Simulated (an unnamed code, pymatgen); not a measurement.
## Powder patterns of BaSb₂Os₂ with pymatgen

Wanted: positions, intensities and indices of the lines of BaSb2Os2. A made-up structure: cell and coordinates come from a r2SCAN relaxation of a made-up starting structure.

Library: pymatgen 2026.9.24; kinematic powder neutron diffraction, constant wavelength, bound coherent scattering lengths of natural elements, Lorentz factor 1/(sin² θ cos θ), nuclear scattering alone.

## Run 1: neutrons of λ = 1.622 Å

Contents of sample.cif:

```cif
data_sample
_cell_length_a 4.44791
_cell_length_b 4.44791
_cell_length_c 12.53601
_cell_angle_alpha 90.0000
_cell_angle_beta 90.0000
_cell_angle_gamma 90.0000
_space_group_name_H-M_alt 'I4/mmm'
_space_group_IT_number 139
loop_
_space_group_symop_operation_xyz
  'x,y,z'
  '-x,-y,-z'
  '-y,x,z'
  'y,-x,-z'
  '-x,-y,z'
  'x,y,-z'
  'y,-x,z'
  '-y,x,-z'
  'x,-y,-z'
  '-x,y,z'
  '-y,-x,-z'
  'y,x,z'
  '-x,y,-z'
  'x,-y,z'
  'y,x,-z'
  '-y,-x,z'
  'x+1/2,y+1/2,z+1/2'
  '-x+1/2,-y+1/2,-z+1/2'
  '-y+1/2,x+1/2,z+1/2'
  'y+1/2,-x+1/2,-z+1/2'
  '-x+1/2,-y+1/2,z+1/2'
  'x+1/2,y+1/2,-z+1/2'
  'y+1/2,-x+1/2,z+1/2'
  '-y+1/2,x+1/2,-z+1/2'
  'x+1/2,-y+1/2,-z+1/2'
  '-x+1/2,y+1/2,z+1/2'
  '-y+1/2,-x+1/2,-z+1/2'
  'y+1/2,x+1/2,z+1/2'
  '-x+1/2,y+1/2,-z+1/2'
  'x+1/2,-y+1/2,z+1/2'
  'y+1/2,x+1/2,-z+1/2'
  '-y+1/2,-x+1/2,z+1/2'
loop_
_atom_site_label
_atom_site_type_symbol
_atom_site_fract_x
_atom_site_fract_y
_atom_site_fract_z
_atom_site_occupancy
  Os1 Os 0.000000 0.500000 0.250000 1
  Ba1 Ba 0.000000 0.000000 0.000000 1
  Sb1 Sb 0.000000 0.000000 0.35626 1
```

run.py:

```python
from pymatgen.analysis.diffraction.neutron import NDCalculator
from pymatgen.core import Structure

s = Structure.from_file("sample.cif")
print(s.composition.formula, "|", len(s), "sites | density %.3f g/cm^3" % s.density)
calc = NDCalculator(wavelength=1.622)
pat = calc.get_pattern(s, two_theta_range=(10, 80))
print("two_theta,d_spacing,intensity,reflections")
for tt, d, i, hkls in zip(pat.x, pat.d_hkls, pat.y, pat.hkls):
    if i < 1:
        continue
    print(f"{tt:.3f},{d:.4f},{i:.2f}," + " ".join("(" + " ".join(map(str, h["hkl"])) + ")x%d" % h["multiplicity"] for h in hkls))
```

```console
$ python run.py
```

```text
Ba2 Sb4 Os4 | 10 sites | density 10.195 g/cm^3
two_theta,d_spacing,intensity,reflections
14.868,6.2680,75.47,(0 0 2)x2
22.311,4.1919,1.27,(1 0 1)x8
29.886,3.1451,2.93,(1 1 0)x4
29.995,3.1340,14.79,(0 0 4)x2
30.888,3.0455,47.19,(1 0 3)x8
33.536,2.8111,100.00,(1 1 2)x8
42.774,2.2240,79.88,(2 0 0)x4
42.854,2.2200,77.62,(1 1 4)x8
43.594,2.1841,5.74,(1 0 5)x8
45.528,2.0959,36.30,(2 0 2)x8
45.680,2.0893,2.08,(0 0 6)x2
53.122,1.8137,21.40,(2 0 4)x8
53.686,1.7961,35.46,(2 1 3)x16
55.550,1.7403,82.67,(1 1 6)x8
58.443,1.6613,2.47,(1 0 7)x8
62.091,1.5726,43.41,(2 2 0)x4
62.336,1.5670,16.64,(0 0 8)x2
62.724,1.5583,6.35,(2 1 5)x16
64.241,1.5253,20.93,(2 2 2)x8
64.361,1.5228,4.82,(2 0 6)x8
70.422,1.4066,1.39,(3 1 0)x8
70.479,1.4056,14.08,(2 2 4)x8
70.652,1.4026,4.90,(1 1 8)x8
70.959,1.3973,11.76,(3 0 3)x8
72.446,1.3724,56.58,(3 1 2)x16
75.085,1.3309,3.49,(2 1 7)x16
75.197,1.3292,3.10,(1 0 9)x8
78.395,1.2832,62.30,(3 1 4)x16
78.561,1.2810,49.15,(2 0 8)x8
78.912,1.2762,2.36,(3 0 5)x8
```

Time and hardware: 1.1 s on 4 threads of Arm Neoverse V2, with other jobs on the host, peak memory 0.17 GiB.

30 lines are printed; the strongest is 112 at 33.54° (d = 2.811 Å).

**Reading.** The cell of run 1 is tetragonal, I4/mmm. All indices obey h+k+l=2n, so the lattice is body-centred (I). The space group sets no further condition on zones or rows. Absences alone leave I4, I-4, I4/m, I422, I4mm, I-4m2, I-42m and I4/mmm; intensities must choose among them.

[Logs are printed without paths, hosts, clocks, repeated set-up lines and the standing remarks that a program may print on its own settings, such as how far it seeks lower states.]

[A formula made up here can match a known compound.]
